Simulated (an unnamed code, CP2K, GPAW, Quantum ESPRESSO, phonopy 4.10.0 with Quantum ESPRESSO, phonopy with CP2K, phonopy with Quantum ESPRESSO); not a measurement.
# NaBe3 (Pm-3m): frozen phonons in the unit cell

Is this structure of NaBe3 (Pm-3m) stable at the zone centre, and do the programs agree?

Calculated with Quantum ESPRESSO 7.5; DFT PBEsol, scalar-relativistic, plane waves, PseudoDojo norm-conserving pseudopotentials (first level).

The structure was built from a prototype and need not be the compound's stable phase.

## 1. The structure

The structure is cubic, space group Pm-3m (No. 221). The conventional cell has a = 3.883 Å, b = 3.883 Å, c = 3.883 Å, α = 90.00°, β = 90.00°, γ = 90.00°. Nearest to Na lie 12 Be at 2.75 Å. Be has 4 Na at 2.75 Å and 8 Be at 2.75 Å nearest. Farther neighbours are not listed.

## 2. A first look

A cheap run with smearing and empty bands tells whether the crystal has a gap, which sets the smearing width and the k meshes later on.

This step: DFT PBEsol, scalar-relativistic, plane waves, PAW; PAW set soft_1 (unnamed code).

File input.yaml:

```yaml
crystal:
  lattice:
    - [3.88329475, 0.0, 0.0]
    - [0.0, 3.88329475, 0.0]
    - [0.0, 0.0, 3.88329475]
  atoms:
    - { symbol: Na, position: [0.0, 0.0, 0.0] }
    - { symbol: Be, position: [0.0, 0.5, 0.5] }
    - { symbol: Be, position: [0.5, 0.0, 0.5] }
    - { symbol: Be, position: [0.5, 0.5, 0.0] }
kpoints:
  mp_grid: { grid: [6, 6, 6] }
hamiltonian:
  xc: pbesol
  pseudopotentials: { kind: paw, paw: { folder: soft_1 }, xc_functional: pbe }
scf:
  occupations: { method: gaussian, width: 0.1 }
output:
  forces: true
  stress: true
  eigenvalues: true
```

Launch:

```
> dft run input.yaml --threads 4 --pin off --max-ram 9216MiB --backend cpu --events-out ev --progress --plain --runs-dir out
```

Numbers of over 12 decimals in the logs are rounded to 6 here.

The program printed:

```text
Engine: dft, aarch64-unknown-linux-gnu
Pseudopotentials: kind: paw
Pseudopotential: Na, paw, valence charge 9, recommended cutoff 420 eV (normal), soft_1/Na.paw
Pseudopotential: Be, paw, valence charge 2, recommended cutoff 420 eV (normal), soft_1/Be.paw
Functional definition: PBEsol
  exchange = pbesol_x
  correlation = pbesol_c
Crystal: 4 atoms, lattice volume = 58.560 Å³
Basis set: ecut = 420 eV, 1189 PW (Γ), exchange–correlation on 54×54×54 points (8 copies of the dense FFT grid, shifted against one another)
Bands: 12, of which v1, the nominal top of the filled ones, is band 8 counted from 1 (7 counted from 0)
Symmetry: 48 space group operations
Space group: Pm-3m (ITA 221), of the structure as read, at distance tolerance 3.9e-5 Å
k-points: 20 of 216
Non-local potential: Na, projectors of the file, l = 0: 3, l = 1: 2, l = 2: 1
Non-local potential: Be, projectors of the file, l = 0: 2, l = 1: 2, l = 2: 1
[...]
E_smearing   = -0.008807  (= −TS)
  E_closure    = -0.000000  (closes the sum)
  Σ components = -1743.049654   (vs F -1743.049654, Δ=0.00e0)
--- Forces (eV/Å), atoms counted from 1 ---
  atom   1  Na    -0.00000000    -0.00000000     0.00000000
  atom   2  Be     0.00000000    -0.00000000     0.00000000
  atom   3  Be    -0.00000000    -0.00000000     0.00000000
  atom   4  Be     0.00000000     0.00000000    -0.00000000
  max |Σ_I F_I| component: 5.18e-31 eV/Å
--- Stress (GPa, compression-positive) ---
       -7.261106       0.000000       0.000000
        0.000000      -7.261106       0.000000
        0.000000       0.000000      -7.261106
  P = ⅓ Tr σ = -7.2611 GPa (-72.611 kbar)
--- Band table (eV; the first three rows and the last of 20) ---
  k-point 0: bands = [... 4 lower, -3.2606, 3.8757, 3.8757, 3.8757, 6.1587, 6.1587, 9.3265, 10.3502]
  k-point 1: bands = [... 4 lower, -3.0216, 2.4453, 4.0948, 4.0948, 6.2780, 7.2365, 9.5828, 9.5828]
  k-point 2: bands = [... 4 lower, -2.3188, 0.5387, 4.7054, 4.7054, 6.5875, 8.0158, 8.0158, 8.1005]
  k-point 19: bands = [... 4 lower, 1.4222, 2.6717, 2.6717, 2.6717, 3.2753, 3.2753, 3.2753, 8.4476]
[key lines of the parts left out:]
SCF converged after 6 iterations
Free energy (F): -1743.049654 eV
Fermi energy:    3.906393 eV
```

Run time: 0.46 s. Hardware: 4 threads of Arm Neoverse V1, shared host; peak memory 0.28 GiB; 1.3 s of CPU time.

Numbers from this step:

- pressure: -7.261 GPa
- volume per atom: 14.64 Å³
- gap on the k-mesh: 0 eV

No gap opens on this mesh, so smearing is kept; the start stands at -7.3 GPa.

## 3. The level's own cell, Quantum ESPRESSO PBEsol

A level has its own equilibrium cell, which is sought here; levels that aren't relaxed below take the first one's cell. Plane waves with PseudoDojo NC potentials: the basis doesn't move with the atoms and converges with the cutoff.

This step: DFT PBEsol, scalar-relativistic, plane waves, PseudoDojo norm-conserving pseudopotentials (Quantum ESPRESSO 7.5).

File relax.py:

```python
import os
import numpy as np
from ase.io import read, write
from ase.calculators.espresso import Espresso, EspressoProfile
from ase.constraints import FixSymmetry
from ase.optimize import BFGS
from ase.filters import FrechetCellFilter

def calculator(label):
    return Espresso(profile=EspressoProfile(command='mpirun -n 4 pw.x -nk 4', pseudo_dir=os.path.abspath('pseudo')), directory=label,
                    pseudopotentials={'Na': 'Na.upf', 'Be': 'Be.upf'}, kpts=(12, 12, 12),
                    input_data=dict(ecutwfc=92.0, ecutrho=368.0, occupations='smearing', smearing='fd', degauss=0.00735, conv_thr=1e-10,
                                    mixing_beta=0.7, electron_maxstep=200, tprnfor=True, tstress=True, disk_io='none'))

atoms = read('POSCAR')
atoms.set_constraint(FixSymmetry(atoms, symprec=1e-3))
atoms.calc = calculator('relax')
opt = BFGS(FrechetCellFilter(atoms), trajectory='relax.traj')
if not opt.run(fmax=0.002, steps=80):
    raise RuntimeError('relaxation not converged')
print('cell', atoms.cell.cellpar().round(4), 'volume per atom', round(atoms.get_volume() / len(atoms), 4))
```

File POSCAR:

```
Na Be
 1.0000000000000000
     3.8832947500000001    0.0000000000000000    0.0000000000000000
     0.0000000000000000    3.8832947500000001    0.0000000000000000
     0.0000000000000000    0.0000000000000000    3.8832947500000001
 Na  Be 
   1   3
Direct
  0.0000000000000000  0.0000000000000000  0.0000000000000000
  0.0000000000000000  0.4999999999999999  0.4999999999999999
  0.4999999999999999  0.0000000000000000  0.4999999999999999
  0.4999999999999999  0.4999999999999999  0.0000000000000000
```

Launch:

```
> python relax.py
```

The program printed:

```text
[clock times left out]
Step          Energy          fmax
BFGS:    0    -2371.185483        0.654725
BFGS:    1    -2371.203498        0.630273
BFGS:    2    -2371.407111        0.021541
BFGS:    3    -2371.407294        0.003177
BFGS:    4    -2371.407300        0.000011
cell [ 3.6796  3.6796  3.6796 90.     90.     90.    ] volume per atom 12.4549
```

Step by step:

```csv
step,energy less that of the first step (eV),volume (Å³)
1,0.0000,58.56
2,-0.0180,58.15
3,-0.2216,50.05
4,-0.2218,49.79
5,-0.2218,49.82
```

```csv
"conventional cell, symmetrised",before,after,change
a (Å),3.883,3.680,-5.2 %
b (Å),3.883,3.680,-5.2 %
c (Å),3.883,3.680,-5.2 %
volume (Å³/atom),14.64,12.45,-14.9 %
```

Final coordinates:

```
CELL_PARAMETERS angstrom
3.67960 0.00000 0.00000
0.00000 3.67960 0.00000
0.00000 0.00000 3.67960
ATOMIC_POSITIONS crystal
Na 0.00000 0.00000 0.00000
Be 0.00000 0.50000 0.50000
Be 0.50000 0.00000 0.50000
Be 0.50000 0.50000 0.00000
```

Numbers from this step:

```yaml
volume_per_atom: 12.45 Å³
```

The cutoff is raised for this step, since the stress converges more slowly than the forces and a low one would shrink the cell.

## 4. Displaced cells, Quantum ESPRESSO PBEsol (own cell)

At the zone centre all cells move alike, so single atoms of the unit cell are moved, by 0.02 Å along the few directions that symmetry leaves unlike.

File forces.py:

```python
import os
import numpy as np
from ase.io import read, write
from ase.calculators.espresso import Espresso, EspressoProfile
from glob import glob

def calculator(label):
    return Espresso(profile=EspressoProfile(command='mpirun -n 4 pw.x -nk 4', pseudo_dir=os.path.abspath('pseudo')), directory=label,
                    pseudopotentials={'Na': 'Na.upf', 'Be': 'Be.upf'}, kpts=(12, 12, 12),
                    input_data=dict(ecutwfc=76.0, ecutrho=304.0, occupations='smearing', smearing='fd', degauss=0.00735, conv_thr=1e-10,
                                    mixing_beta=0.7, electron_maxstep=200, tprnfor=True, tstress=False, disk_io='none'))

forces = []
for name in sorted(glob('POSCAR-*')):
    atoms = read(name, format='vasp')
    atoms.calc = calculator(name.replace('POSCAR', 'disp'))
    forces.append(atoms.get_forces())
    print(name, 'energy', round(atoms.get_potential_energy(), 6), 'eV  largest force', round(float(abs(forces[-1]).max()), 5), 'eV/A', flush=True)
np.save('forces.npy', np.array(forces))
```

File POSCAR:

```
Na Be
 1.0000000000000000
     3.6795987999999986    0.0000000000000000    0.0000000000000000
     0.0000000000000000    3.6795987999999986    0.0000000000000000
     0.0000000000000000    0.0000000000000000    3.6795987999999986
 Na  Be 
   1   3
Direct
  0.0000000000000000  0.0000000000000000  0.0000000000000000
  0.0000000000000000  0.5000000000000000  0.5000000000000000
  0.5000000000000000  0.0000000000000000  0.5000000000000000
  0.5000000000000000  0.5000000000000000  0.0000000000000000
```

File displace.py:

```python
import phonopy
from phonopy.interface.calculator import read_crystal_structure, write_supercells_with_displacements

cell, info = read_crystal_structure('POSCAR', interface_mode='vasp')
ph = phonopy.Phonopy(cell, supercell_matrix=[1, 1, 1], primitive_matrix='P')
ph.generate_displacements(distance=0.02)
write_supercells_with_displacements('vasp', ph.supercell, ph.supercells_with_displacements)
ph.save('phonopy_disp.yaml')
print(len(ph.supercells_with_displacements), 'displaced supercells of', len(ph.supercell), 'atoms')
```

Launch:

```
> python displace.py
> python forces.py
```

The program printed:

```text
POSCAR-001 energy -2371.383026 eV  largest force 0.1449 eV/A
POSCAR-002 energy -2371.384143 eV  largest force 0.06341 eV/A
```

The largest force components lie between 0.063 and 0.14 eV/Å.

## 5. From forces to phonons, Quantum ESPRESSO PBEsol (own cell)

Forces over shifts give the constants, symmetry fills in the rest, and the drift of the forces is removed so that the acoustic modes vanish at Γ.

File phonons.py:

```python
import numpy as np
import phonopy

ph = phonopy.load('phonopy_disp.yaml', produce_fc=False, is_nac=False)
f = np.load('forces.npy')
ph.forces = f - f.mean(axis=1, keepdims=True)
ph.produce_force_constants()
ph.symmetrize_force_constants()
ph.run_qpoints([[0, 0, 0]])
print('THz', np.round(ph.qpoints.frequencies[0], 3))
ph.set_irreps([0, 0, 0], degeneracy_tolerance=0.05)
ph.show_irreps()
```

Launch:

```
> python phonons.py
```

The program printed:

```text
THz [-3.714 -3.714 -3.714 -0.    -0.     0.    12.411 12.411 12.411 13.031
 13.031 13.031]

-------------------------------
  Irreducible representations
-------------------------------
q-point: [0. 0. 0.]
Point group: m-3m
Point group at q-point: m-3m

Original rotation matrices:

     1         2         3         4         5         6
 --------  --------  --------  --------  --------  --------
  1  0  0  -1  0  0   0 -1  0   0  1  0  -1  0  0   1  0  0
  0  1  0   0 -1  0   1  0  0  -1  0  0   0 -1  0   0  1  0
  0  0  1   0  0 -1   0  0  1   0  0 -1   0  0  1   0  0 -1

     7         8         9        10        11        12
 --------  --------  --------  --------  --------  --------
  0  1  0   0 -1  0   1  0  0  -1  0  0   0 -1  0   0  1  0
 -1  0  0   1  0  0   0 -1  0   0  1  0  -1  0  0   1  0  0
  0  0  1   0  0 -1   0  0 -1   0  0  1   0  0 -1   0  0  1

    13        14        15        16        17        18
 --------  --------  --------  --------  --------  --------
 -1  0  0   1  0  0   0  1  0   0 -1  0   0  0  1   0  0 -1
  0  1  0   0 -1  0   1  0  0  -1  0  0   1  0  0  -1  0  0
  0  0 -1   0  0  1   0  0 -1   0  0  1   0  1  0   0 -1  0

    19        20        21        22        23        24
 --------  --------  --------  --------  --------  --------
  0  0  1   0  0 -1   0  0  1   0  0 -1   0  0  1   0  0 -1
  0 -1  0   0  1  0  -1  0  0   1  0  0   0  1  0   0 -1  0
  1  0  0  -1  0  0   0 -1  0   0  1  0  -1  0  0   1  0  0

    25        26        27        28        29        30
 --------  --------  --------  --------  --------  --------
  0  0 -1   0  0  1   0  0 -1   0  0  1   0  0 -1   0  0  1
  1  0  0  -1  0  0   0 -1  0   0  1  0  -1  0  0   1  0  0
  0 -1  0   0  1  0  -1  0  0   1  0  0   0  1  0   0 -1  0

    31        32        33        34        35        36
 --------  --------  --------  --------  --------  --------
  0  0 -1   0  0  1   0  1  0   0 -1  0   1  0  0  -1  0  0
[...]
37        38        39        40        41        42
 --------  --------  --------  --------  --------  --------
[...]
43        44        45        46        47        48
 --------  --------  --------  --------  --------  --------
[...]
Transformation matrix:

 1.000  0.000  0.000
 0.000  1.000  0.000
 0.000  0.000  1.000

Rotation matrices after transformation matrix:

     E         i        C4        S4       C4^2       sgh
 --------  --------  --------  --------  --------  --------
[...]
C4        S4       C4^2       sgh       C2        sgd
 --------  --------  --------  --------  --------  --------
[...]
C4^2       sgh       C2        sgd       C3        S6
 --------  --------  --------  --------  --------  --------
[...]
C2        sgd       C3        S6        C4        S4
 --------  --------  --------  --------  --------  --------
[...]
C3        S6        C2        sgd       C3        S6
 --------  --------  --------  --------  --------  --------
[...]
C4        S4        C3        S6        C4        S4
 --------  --------  --------  --------  --------  --------
[...]
0  1  0   0 -1  0   0  0  1   0  0 -1   0  0  1   0  0 -1
  1  0  0  -1  0  0   1  0  0  -1  0  0   0 -1  0   0  1  0

    C3        S6        C2        sgd       C3        S6
 --------  --------  --------  --------  --------  --------
  0 -1  0   0  1  0  -1  0  0   1  0  0   0 -1  0   0  1  0
  0  0  1   0  0 -1   0  0  1   0  0 -1   0  0 -1   0  0  1
 -1  0  0   1  0  0   0  1  0   0 -1  0   1  0  0  -1  0  0

    C2        sgd       C3        S6        C4        S4
 --------  --------  --------  --------  --------  --------
 -1  0  0   1  0  0   0  1  0   0 -1  0   1  0  0  -1  0  0
  0  0 -1   0  0  1   0  0 -1   0  0  1   0  0 -1   0  0  1
  0 -1  0   0  1  0  -1  0  0   1  0  0   0  1  0   0 -1  0

Character table:

  1 (  -3.714): T1u
    ( 3,   0.0) ( 3, 180.0) ( 1,   0.0) ( 1, 180.0) ( 1, 180.0) ( 1,   0.0)
    ( 1,   0.0) ( 1, 180.0) ( 1, 180.0) ( 1,   0.0) ( 1, 180.0) ( 1,   0.0)
    ( 1, 180.0) ( 1,   0.0) ( 1, 180.0) ( 1,   0.0) ( 0,   0.0) ( 0,   0.0)
    ( 1, 180.0) ( 1,   0.0) ( 0,   0.0) ( 0,   0.0) ( 1,   0.0) ( 1, 180.0)
    ( 0,   0.0) ( 0,   0.0) ( 1, 180.0) ( 1,   0.0) ( 0,   0.0) ( 0,   0.0)
    ( 1,   0.0) ( 1, 180.0) ( 0,   0.0) ( 0,   0.0) ( 1,   0.0) ( 1, 180.0)
    ( 0,   0.0) ( 0,   0.0) ( 1, 180.0) ( 1,   0.0) ( 0,   0.0) ( 0,   0.0)
    ( 1, 180.0) ( 1,   0.0) ( 0,   0.0) ( 0,   0.0) ( 1,   0.0) ( 1, 180.0)

  4 (  -0.000): T1u
    ( 3,   0.0) ( 3, 180.0) ( 1,   0.0) ( 1, 180.0) ( 1, 180.0) ( 1,   0.0)
    ( 1,   0.0) ( 1, 180.0) ( 1, 180.0) ( 1,   0.0) ( 1, 180.0) ( 1,   0.0)
    ( 1, 180.0) ( 1,   0.0) ( 1, 180.0) ( 1,   0.0) ( 0,   0.0) ( 0,   0.0)
    ( 1, 180.0) ( 1,   0.0) ( 0,   0.0) ( 0,   0.0) ( 1,   0.0) ( 1, 180.0)
    ( 0,   0.0) ( 0,   0.0) ( 1, 180.0) ( 1,   0.0) ( 0,   0.0) ( 0,   0.0)
    ( 1,   0.0) ( 1, 180.0) ( 0,   0.0) ( 0,   0.0) ( 1,   0.0) ( 1, 180.0)
    ( 0,   0.0) ( 0,   0.0) ( 1, 180.0) ( 1,   0.0) ( 0,   0.0) ( 0,   0.0)
    ( 1, 180.0) ( 1,   0.0) ( 0,   0.0) ( 0,   0.0) ( 1,   0.0) ( 1, 180.0)

  7 (  12.411): T2u
[...]
10 (  13.031): T1u
    ( 3,   0.0) ( 3, 180.0) ( 1,   0.0) ( 1, 180.0) ( 1, 180.0) ( 1,   0.0)
    ( 1,   0.0) ( 1, 180.0) ( 1, 180.0) ( 1,   0.0) ( 1, 180.0) ( 1,   0.0)
    ( 1, 180.0) ( 1,   0.0) ( 1, 180.0) ( 1,   0.0) ( 0,   0.0) ( 0,   0.0)
    ( 1, 180.0) ( 1,   0.0) ( 0,   0.0) ( 0,   0.0) ( 1,   0.0) ( 1, 180.0)
    ( 0,   0.0) ( 0,   0.0) ( 1, 180.0) ( 1,   0.0) ( 0,   0.0) ( 0,   0.0)
    ( 1,   0.0) ( 1, 180.0) ( 0,   0.0) ( 0,   0.0) ( 1,   0.0) ( 1, 180.0)
    ( 0,   0.0) ( 0,   0.0) ( 1, 180.0) ( 1,   0.0) ( 0,   0.0) ( 0,   0.0)
    ( 1, 180.0) ( 1,   0.0) ( 0,   0.0) ( 0,   0.0) ( 1,   0.0) ( 1, 180.0)
```

Worked out from the results:

- highest optical zone-centre mode (no LO-TO term): 434.7 cm⁻¹
- lowest optical zone-centre mode: -123.9 cm⁻¹

No LO-TO term; unit eigenvectors of the mass-weighted matrix. The modes at Γ (shares of kinetic energy by element, %) (negative means imaginary):

```
mode  frequency (cm⁻¹)  symmetry  Na %  Be %
   1            -123.9       T1u     9    91
   2            -123.9       T1u     9    91
   3            -123.9       T1u     9    91
   4               0.0       T1u    46    54
   5               0.0       T1u    46    54
   6               0.0       T1u    46    54
   7             414.0       T2u     0   100
   8             414.0       T2u     0   100
   9             414.0       T2u     0   100
  10             434.7       T1u    45    55
  11             434.7       T1u    45    55
  12             434.7       T1u    45    55
```

Displacements in mode 1 (-123.9 cm⁻¹), the largest set to 1:
```
Na1  0.00 -0.21 -0.15
Be2  0.01 -0.24 -0.18
Be3  0.00  1.00 -0.18
Be4  0.00 -0.24  0.75
```

Displacements in mode 12 (434.7 cm⁻¹), the largest set to 1:
```
Na1  0.00  0.02  0.81
Be2  0.00 -0.02 -1.00
Be3  0.00  0.00 -1.00
Be4  0.00 -0.02 -0.05
```

The lowest optical mode at Γ is imaginary, 124i cm⁻¹.

## 6. Forces on displaced atoms, GPAW LDA dzp

Atomic orbitals (dzp) on a grid make a smaller and less complete basis than plane waves.

This step: DFT LDA, scalar-relativistic, numerical atomic orbitals (dzp), GPAW PAW setups (GPAW 26.7.0).

File forces.py:

```python
import os
import numpy as np
from ase.io import read, write
from gpaw import GPAW, FermiDirac
from glob import glob
from ase.parallel import parprint, world

def calculator(label):
    return GPAW(mode='lcao', basis='dzp', h=0.14, xc='LDA', kpts={'size': (12, 12, 12), 'gamma': True},
                occupations=FermiDirac(0.1), convergence={'density': 1e-7}, maxiter=200, txt=label + '.txt')

forces = []
for name in sorted(glob('POSCAR-*')):
    atoms = read(name, format='vasp')
    atoms.calc = calculator(name.replace('POSCAR', 'disp'))
    forces.append(atoms.get_forces())
    parprint(name, 'energy', round(atoms.get_potential_energy(), 6), 'eV  largest force', round(float(abs(forces[-1]).max()), 5), 'eV/A', flush=True)
if world.rank == 0:
    np.save('forces.npy', np.array(forces))
```

POSCAR is that of step 4.

displace.py is that of step 4.

Launch:

```
> python displace.py
> mpirun -n 4 gpaw python forces.py
```

The program printed:

```text

```

The run was cut off at its time limit.

The time allotted to this level ran out, so this level gives no phonons.

## 7. Displaced cells, CP2K GFN1-xTB

Extended tight binding keeps a minimal basis and fitted matrix elements, to save cost against DFT; its parameters were fitted to molecules.

This step: GFN1-xTB tight binding, periodic (CP2K 2026.2).

File forces.py:

```python
import os
import numpy as np
from ase.io import read, write
from ase.calculators.cp2k import CP2K
from glob import glob

INP = '''&FORCE_EVAL
 &DFT
  &QS
   METHOD xTB
   EPS_DEFAULT 1E-12
   &XTB
    GFN_TYPE 1
    DO_EWALD T
    CHECK_ATOMIC_CHARGES F
   &END
  &END
  &POISSON
   &EWALD
    EWALD_TYPE SPME
    ALPHA 1.0
    GMAX 75
   &END
  &END
  &KPOINTS
   SCHEME MONKHORST-PACK 12 12 12
   GAMMA_CENTERED T
  &END
  &SCF
   EPS_SCF 1E-6
   SCF_GUESS ATOMIC
   ADDED_MOS 8
   &DIAGONALIZATION
   &END
   &MIXING
    METHOD BROYDEN_MIXING
    ALPHA 0.2
    NBUFFER 10
   &END
   &SMEAR
    METHOD FERMI_DIRAC
    ELECTRONIC_TEMPERATURE 1160
   &END
  &END
 &END
&END'''

def calculator(label):
    return CP2K(command='mpirun -n 4 cp2k.psmp -s', label=label, xc=None, basis_set=None, basis_set_file=None, potential_file=None,
                pseudo_potential=None, cutoff=None, max_scf=200, poisson_solver=None, stress_tensor=False, print_level='MEDIUM', inp=INP)

forces = []
for name in sorted(glob('POSCAR-*')):
    atoms = read(name, format='vasp')
    atoms.calc = calculator(name.replace('POSCAR', 'disp'))
    forces.append(atoms.get_forces())
    print(name, 'energy', round(atoms.get_potential_energy(), 6), 'eV  largest force', round(float(abs(forces[-1]).max()), 5), 'eV/A', flush=True)
    atoms.calc.close()
np.save('forces.npy', np.array(forces))
```

POSCAR is that of step 6.

Edit displace.py of step 6 so:

```diff
@@ -5,3 +5,3 @@
 ph = phonopy.Phonopy(cell, supercell_matrix=[1, 1, 1], primitive_matrix='P')
-ph.generate_displacements(distance=0.02)
+ph.generate_displacements(distance=0.03)
 write_supercells_with_displacements('vasp', ph.supercell, ph.supercells_with_displacements)
```

Launch:

```
> python displace.py
> python forces.py
```

The program printed:

```text
POSCAR-001 energy -71.600272 eV  largest force 0.07243 eV/A
POSCAR-002 energy -71.601292 eV  largest force 0.04256 eV/A
```

Worked out from the results:

* net force left over, by displaced cell: 0, 0 eV/Å

The largest force components lie between 0.043 and 0.072 eV/Å.

(Continued in part 2 of 2.)

[Host names and launcher messages were left out of these logs when they were recorded.]

[Logs are printed without paths, hosts, clocks, repeated set-up lines and the standing remarks that a program may print on its own settings, such as how far it seeks lower states.]

[Hosts, paths, dates, database ids (printed as entryN), source tags and the programs' standing remarks are cut or masked in the printed files.]
